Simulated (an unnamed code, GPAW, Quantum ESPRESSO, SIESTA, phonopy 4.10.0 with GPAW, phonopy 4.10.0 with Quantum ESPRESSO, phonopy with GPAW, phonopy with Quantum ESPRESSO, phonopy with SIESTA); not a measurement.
# KH3Pb (Pm-3m): modes at Γ in several programs

Aim: the zone-centre modes of KH3Pb (Pm-3m) from the forces on displaced atoms, in more than one program.

Program: Quantum ESPRESSO 7.5. Level of theory: DFT LDA, plane waves, GBRV ultrasoft pseudopotentials (first level). Results are calculated unless marked as measured.

Report form: the programs' logs are mostly left out.

The structure was built from a prototype and need not be the compound's stable phase.

**1. The starting structure**

It takes space group Pm-3m (No. 221, cubic). Conventional cell: a = 5.025 Å, b = 5.025 Å, c = 5.025 Å, α = 90.00°, β = 90.00°, γ = 90.00°. Nearest to K lie 12 H at 3.55 Å. Pb has 6 H at 2.51 Å nearest. Nearest to H lie 2 Pb at 2.51 Å. Farther neighbours are not listed.

**2. A probe with smearing**

A cheap run with smearing and empty bands tells whether the crystal has a gap, which sets the smearing width and the k meshes later on.

This step: DFT LDA, scalar-relativistic, plane waves, PAW; PAW set soft_1 (unnamed code).

Contents of input.yaml:

```yaml
crystal:
  lattice:
    - [5.0246, 0.0, 0.0]
    - [0.0, 5.0246, 0.0]
    - [0.0, 0.0, 5.0246]
  atoms:
    - { symbol: K, position: [0.0, 0.0, 0.0] }
    - { symbol: Pb, position: [0.5, 0.5, 0.5] }
    - { symbol: H, position: [0.5, 0.5, 0.0] }
    - { symbol: H, position: [0.5, 0.0, 0.5] }
    - { symbol: H, position: [0.0, 0.5, 0.5] }
kpoints:
  mp_grid: { grid: [4, 4, 4] }
hamiltonian:
  xc: lda
  pseudopotentials: { kind: paw, paw: { folder: soft_1 }, xc_functional: pbe }
scf:
  occupations: { method: gaussian, width: 0.1 }
output:
  forces: true
  stress: true
  eigenvalues: true
```

On the command line:

```
> dft run input.yaml --threads 4 --pin off --max-ram 9216MiB --backend cpu --events-out ev --progress --plain --runs-dir out
```

Wall time 0.6 s (4 threads of Arm Neoverse V2, shared host); peak memory 0.34 GiB; 1.8 s of CPU time.

Numbers from this step:

- pressure: -5.113 GPa
- gap on the k-mesh: 0.9568 eV
- volume per atom: 25.37 Å³

A gap of 0.96 eV opens on this mesh, so the crystal is taken as an insulator; the start stands at -5.1 GPa.

**3. Relaxing the cell, Quantum ESPRESSO LDA**

A level has its own equilibrium cell, which is sought here; levels that aren't relaxed below take the first one's cell. Plane waves with GBRV ultrasoft potentials: the basis doesn't move with the atoms and converges with the cutoff.

This step: DFT LDA, plane waves, GBRV ultrasoft pseudopotentials (Quantum ESPRESSO 7.5).

Contents of relax.py:

```python
import os
import numpy as np
from ase.io import read, write
from ase.calculators.espresso import Espresso, EspressoProfile
from ase.constraints import FixSymmetry
from ase.optimize import BFGS
from ase.filters import FrechetCellFilter

def calculator(label):
    return Espresso(profile=EspressoProfile(command='mpirun -n 4 pw.x -nk 4', pseudo_dir=os.path.abspath('pseudo')), directory=label,
                    pseudopotentials={'K': 'K.upf', 'Pb': 'Pb.upf', 'H': 'H.upf'}, kpts=(6, 6, 6),
                    input_data=dict(ecutwfc=54.0, ecutrho=324.0, occupations='smearing', smearing='gaussian', degauss=0.002, conv_thr=1e-10,
                                    mixing_beta=0.7, electron_maxstep=200, tprnfor=True, tstress=True, disk_io='none'))

atoms = read('POSCAR')
atoms.set_constraint(FixSymmetry(atoms, symprec=1e-3))
atoms.calc = calculator('relax')
opt = BFGS(FrechetCellFilter(atoms), trajectory='relax.traj')
if not opt.run(fmax=0.002, steps=80):
    raise RuntimeError('relaxation not converged')
print('cell', atoms.cell.cellpar().round(4), 'volume per atom', round(atoms.get_volume() / len(atoms), 4))
```

Contents of POSCAR:

```
K  Pb H 
 1.0000000000000000
     5.0246000000000004    0.0000000000000000    0.0000000000000000
     0.0000000000000000    5.0246000000000004    0.0000000000000000
     0.0000000000000000    0.0000000000000000    5.0246000000000004
 K   Pb  H  
   1   1   3
Direct
  0.0000000000000000  0.0000000000000000  0.0000000000000000
  0.5000000000000000  0.5000000000000000  0.5000000000000000
  0.5000000000000000  0.5000000000000000  0.0000000000000000
  0.5000000000000000  0.0000000000000000  0.5000000000000000
  0.0000000000000000  0.5000000000000000  0.5000000000000000
```

On the command line:

```
> python relax.py
```

Step by step:

| step | energy less that of the first step (eV) | volume (Å³) |
| --- | --- | --- |
| 1 | 0.0000 | 126.85 |
| 2 | -0.0323 | 125.91 |
| 3 | -0.4891 | 111.67 |
| 4 | -0.8044 | 99.04 |
| 5 | -0.9430 | 87.84 |
| 6 | -0.9477 | 85.07 |
| 7 | -0.9481 | 85.63 |

| cell as run | before | after | change |
| --- | --- | --- | --- |
| a (Å) | 5.025 | 4.408 | -12.3 % |
| b (Å) | 5.025 | 4.408 | -12.3 % |
| c (Å) | 5.025 | 4.408 | -12.3 % |
| volume (Å³/atom) | 25.37 | 17.13 | -32.5 % |

The relaxed structure:

```
CELL_PARAMETERS angstrom
4.40771 0.00000 0.00000
0.00000 4.40771 0.00000
0.00000 0.00000 4.40771
ATOMIC_POSITIONS crystal
K 0.00000 0.00000 0.00000
Pb 0.50000 0.50000 0.50000
H 0.50000 0.50000 0.00000
H 0.50000 0.00000 0.50000
H 0.00000 0.50000 0.50000
```

Worked out from the results:

| Quantity | Value |
| --- | --- |
| volume per atom | 17.13 Å³ |

The cutoff is raised for this step, since the stress converges more slowly than the forces and a low one would shrink the cell.

**4. Displaced cells, Quantum ESPRESSO LDA (own cell)**

At the zone centre all cells move alike, so single atoms of the unit cell are moved, by 0.02 Å along the few directions that symmetry leaves unlike.

Contents of forces.py:

```python
import os
import numpy as np
from ase.io import read, write
from ase.calculators.espresso import Espresso, EspressoProfile
from glob import glob

def calculator(label):
    return Espresso(profile=EspressoProfile(command='mpirun -n 4 pw.x -nk 4', pseudo_dir=os.path.abspath('pseudo')), directory=label,
                    pseudopotentials={'K': 'K.upf', 'Pb': 'Pb.upf', 'H': 'H.upf'}, kpts=(6, 6, 6),
                    input_data=dict(ecutwfc=40.0, ecutrho=240.0, occupations='smearing', smearing='gaussian', degauss=0.002, conv_thr=1e-10,
                                    mixing_beta=0.7, electron_maxstep=200, tprnfor=True, tstress=False, disk_io='none'))

forces = []
for name in sorted(glob('POSCAR-*')):
    atoms = read(name, format='vasp')
    atoms.calc = calculator(name.replace('POSCAR', 'disp'))
    forces.append(atoms.get_forces())
    print(name, 'energy', round(atoms.get_potential_energy(), 6), 'eV  largest force', round(float(abs(forces[-1]).max()), 5), 'eV/A', flush=True)
np.save('forces.npy', np.array(forces))
```

Contents of POSCAR:

```
K  Pb H 
 1.0000000000000000
     4.4077121000000021    0.0000000000000000    0.0000000000000000
     0.0000000000000000    4.4077121000000021    0.0000000000000000
     0.0000000000000000    0.0000000000000000    4.4077121000000021
 K   Pb  H  
   1   1   3
Direct
  0.0000000000000000  0.0000000000000000  0.0000000000000000
  0.5000000000000000  0.5000000000000000  0.5000000000000000
  0.5000000000000000  0.5000000000000000  0.0000000000000000
  0.5000000000000000  0.0000000000000000  0.5000000000000000
  0.0000000000000000  0.5000000000000000  0.5000000000000000
```

Contents of displace.py:

```python
import phonopy
from phonopy.interface.calculator import read_crystal_structure, write_supercells_with_displacements

cell, info = read_crystal_structure('POSCAR', interface_mode='vasp')
ph = phonopy.Phonopy(cell, supercell_matrix=[1, 1, 1], primitive_matrix='P')
ph.generate_displacements(distance=0.02)
write_supercells_with_displacements('vasp', ph.supercell, ph.supercells_with_displacements)
ph.save('phonopy_disp.yaml')
print(len(ph.supercells_with_displacements), 'displaced supercells of', len(ph.supercell), 'atoms')
```

On the command line:

```
> python displace.py
> python forces.py
```

The largest force components lie between 0.019 and 0.051 eV/Å. The forces are taken at 40 Ry, well under the cutoff of the relaxation, so they carry a larger basis error.

**5. Force constants by phonopy, Quantum ESPRESSO LDA (own cell)**

Forces over shifts give the constants, symmetry fills in the rest, and the drift of the forces is removed so that the acoustic modes vanish at Γ.

Contents of phonons.py:

```python
import numpy as np
import phonopy

ph = phonopy.load('phonopy_disp.yaml', produce_fc=False, is_nac=False)
f = np.load('forces.npy')
ph.forces = f - f.mean(axis=1, keepdims=True)
ph.produce_force_constants()
ph.symmetrize_force_constants()
ph.run_qpoints([[0, 0, 0]])
print('THz', np.round(ph.qpoints.frequencies[0], 3))
ph.set_irreps([0, 0, 0], degeneracy_tolerance=0.05)
ph.show_irreps()
```

On the command line:

```
> python phonons.py
```

Numbers from this step:

```yaml
highest_optical_zone_centre_mode_no_lo_to_term: 332.5 cm⁻¹
lowest_optical_zone_centre_mode: -1011 cm⁻¹
```

No LO-TO term; unit eigenvectors of the mass-weighted matrix. Modes at Γ, with each element's share of the kinetic energy (negative means imaginary):

| mode | frequency (cm⁻¹) | symmetry | K % | Pb % | H % |
| --- | --- | --- | --- | --- | --- |
| 1 | -1011.1 | T1u | 0 | 0 | 100 |
| 2 | -1011.1 | T1u | 0 | 0 | 100 |
| 3 | -1011.1 | T1u | 0 | 0 | 100 |
| 4 | -93.2 | T2u | 0 | 0 | 100 |
| 5 | -93.2 | T2u | 0 | 0 | 100 |
| 6 | -93.2 | T2u | 0 | 0 | 100 |
| 7 | 0.0 | T1u | 16 | 83 | 1 |
| 8 | 0.0 | T1u | 16 | 83 | 1 |
| 9 | 0.0 | T1u | 16 | 83 | 1 |
| 10 | 44.8 | T1u | 83 | 15 | 2 |
| 11 | 44.8 | T1u | 83 | 15 | 2 |
| 12 | 44.8 | T1u | 83 | 15 | 2 |
| 13 | 332.5 | T1u | 1 | 2 | 97 |
| 14 | 332.5 | T1u | 1 | 2 | 97 |
| 15 | 332.5 | T1u | 1 | 2 | 97 |

Displacements in mode 2 (-1011.1 cm⁻¹), the largest set to 1:
```
K1   0.00  0.00  0.00
Pb2  0.00  0.00  0.00
H3   0.00 -0.01  1.00
H4   0.00  0.08 -0.14
H5   0.00 -0.01 -0.14
```

Displacements in mode 11 (44.8 cm⁻¹), the largest set to 1:
```
K1   0.02 -0.12  1.00
Pb2  0.00  0.02 -0.18
H3  -0.01  0.08 -0.19
H4  -0.01  0.02 -0.67
H5   0.00  0.08 -0.67
```

The lowest optical mode at Γ is imaginary, 1011i cm⁻¹.

**6. The level's own cell, GPAW LDA**

A level has its own equilibrium cell, which is sought here; levels that aren't relaxed below take the first one's cell. Plane waves don't move with the atoms and converge with the cutoff; the PAW setups add fixed atomic parts.

This step: DFT LDA, scalar-relativistic, plane waves, GPAW PAW setups (GPAW 26.7.0).

Contents of relax.py:

```python
import os
import numpy as np
from ase.io import read, write
from gpaw import GPAW, PW, FermiDirac
from ase.constraints import FixSymmetry
from ase.optimize import BFGS
from ase.filters import FrechetCellFilter

def calculator(label):
    return GPAW(mode=PW(850), xc='LDA', kpts={'size': (6, 6, 6), 'gamma': True}, occupations=FermiDirac(0.01),
                convergence={'forces': 1e-4, 'density': 1e-7}, maxiter=200, txt=label + '.txt')

atoms = read('POSCAR')
atoms.set_constraint(FixSymmetry(atoms, symprec=1e-3))
atoms.calc = calculator('relax')
opt = BFGS(FrechetCellFilter(atoms), trajectory='relax.traj')
if not opt.run(fmax=0.002, steps=80):
    raise RuntimeError('relaxation not converged')
print('cell', atoms.cell.cellpar().round(4), 'volume per atom', round(atoms.get_volume() / len(atoms), 4))
```

POSCAR is that of step 4.

On the command line:

```
> mpirun -n 4 gpaw python relax.py
```

Little changed from the start: no atom moved by 0.005 Å and no cell edge by 0.1 %.

Worked out from the results:

| Item | Value |
| --- | --- |
| volume per atom | 17.08 Å³ |

Its volume is 0.3 % below that of the first level. The cutoff is raised for this step, since the stress converges more slowly than the forces and a low one would shrink the cell.

**7. Displaced cells, GPAW LDA (own cell)**

Contents of forces.py:

```python
import os
import numpy as np
from ase.io import read, write
from gpaw import GPAW, PW, FermiDirac
from glob import glob
from ase.parallel import parprint, world

def calculator(label):
    return GPAW(mode=PW(650), xc='LDA', kpts={'size': (6, 6, 6), 'gamma': True}, occupations=FermiDirac(0.01),
                convergence={'forces': 1e-4, 'density': 1e-7}, maxiter=200, txt=label + '.txt')

forces = []
for name in sorted(glob('POSCAR-*')):
    atoms = read(name, format='vasp')
    atoms.calc = calculator(name.replace('POSCAR', 'disp'))
    forces.append(atoms.get_forces())
    parprint(name, 'energy', round(atoms.get_potential_energy(), 6), 'eV  largest force', round(float(abs(forces[-1]).max()), 5), 'eV/A', flush=True)
if world.rank == 0:
    np.save('forces.npy', np.array(forces))
```

Contents of POSCAR:

```
K  Pb H 
 1.0000000000000000
     4.4039191999999980    0.0000000000000000    0.0000000000000000
     0.0000000000000000    4.4039191999999980    0.0000000000000000
     0.0000000000000000    0.0000000000000000    4.4039191999999980
 K   Pb  H  
   1   1   3
Direct
  0.0000000000000000  0.0000000000000000  0.0000000000000000
  0.5000000000000000  0.5000000000000000  0.5000000000000000
  0.5000000000000000  0.5000000000000000  0.0000000000000000
  0.5000000000000000  0.0000000000000000  0.5000000000000000
  0.0000000000000000  0.5000000000000000  0.5000000000000000
```

displace.py is that of step 4.

On the command line:

```
> python displace.py
> mpirun -n 4 gpaw python forces.py
```

Numbers from this step:

```
net force left over, by displaced cell : 0, 0, 0 eV/Å
```

The largest force components lie between 0.020 and 0.061 eV/Å. The forces are taken at 650 eV, well under the cutoff of the relaxation, so they carry a larger basis error.

**8. From forces to phonons, GPAW LDA (own cell)**

phonons.py is that of step 5.

On the command line:

```
> python phonons.py
```

Worked out from the results:

| Property | Result |
| --- | --- |
| highest optical zone-centre mode (no LO-TO term) | 326.7 cm⁻¹ |
| lowest optical zone-centre mode | -1109 cm⁻¹ |

No LO-TO term; unit eigenvectors of the mass-weighted matrix. Modes at Γ, with each element's share of the kinetic energy (negative means imaginary):

| mode | frequency (cm⁻¹) | symmetry | K % | Pb % | H % |
| --- | --- | --- | --- | --- | --- |
| 1 | -1109.4 | T1u | 0 | 0 | 100 |
| 2 | -1109.4 | T1u | 0 | 0 | 100 |
| 3 | -1109.4 | T1u | 0 | 0 | 100 |
| 4 | -248.5 | T2u | 0 | 0 | 100 |
| 5 | -248.5 | T2u | 0 | 0 | 100 |
| 6 | -248.5 | T2u | 0 | 0 | 100 |
| 7 | 0.0 | T1u | 16 | 83 | 1 |
| 8 | 0.0 | T1u | 16 | 83 | 1 |
| 9 | 0.0 | T1u | 16 | 83 | 1 |
| 10 | 45.2 | T1u | 83 | 15 | 2 |
| 11 | 45.2 | T1u | 83 | 15 | 2 |
| 12 | 45.2 | T1u | 83 | 15 | 2 |
| 13 | 326.7 | T1u | 1 | 2 | 97 |
| 14 | 326.7 | T1u | 1 | 2 | 97 |
| 15 | 326.7 | T1u | 1 | 2 | 97 |

The highest optical mode goes from 332 cm⁻¹ in the first level to 327 cm⁻¹, in a cell 0.3 % smaller.

**9. The two compared: Quantum ESPRESSO LDA GBRV ultrasoft 40 (own cell) and GPAW LDA 650 (own cell)**

Both runs label their modes, so like is set beside like.

Worked out from the results:

```yaml
root_mean_square_difference: 91.92 cm⁻¹
largest_difference: 155.2 cm⁻¹
```

Optical modes, paired by symmetry label. Frequencies side by side, by row:

| q (reciprocal lattice) | mode | Quantum ESPRESSO LDA GBRV ultrasoft 40 (own cell) (cm⁻¹) | GPAW LDA 650 (own cell) (cm⁻¹) |
| --- | --- | --- | --- |
| 0 0 0 | 1 | -1011 | -1109 |
| 0 0 0 | 2 | -1011 | -1109 |
| 0 0 0 | 3 | -1011 | -1109 |
| 0 0 0 | 4 | -93.25 | -248.5 |
| 0 0 0 | 5 | -93.25 | -248.5 |
| 0 0 0 | 6 | -93.25 | -248.5 |
| 0 0 0 | 10 | 44.82 | 45.25 |
| 0 0 0 | 11 | 44.82 | 45.25 |
| 0 0 0 | 12 | 44.82 | 45.25 |
| 0 0 0 | 13 | 332.5 | 326.7 |
| 0 0 0 | 14 | 332.5 | 326.7 |
| 0 0 0 | 15 | 332.5 | 326.7 |

The largest difference on the solved modes is 155.2 cm⁻¹, 15 % of the first level's largest frequency in size, on a mode that goes from 93i to 248i cm⁻¹.

[end of part 1 of 2]

[Host names and launcher messages were left out of these logs when they were recorded.]

[Logs are printed without paths, hosts, clocks, repeated set-up lines and the standing remarks that a program may print on its own settings, such as how far it seeks lower states.]

[Hosts, paths, dates, database ids (printed as entryN), source tags and the programs' standing remarks are cut or masked in the printed files.]
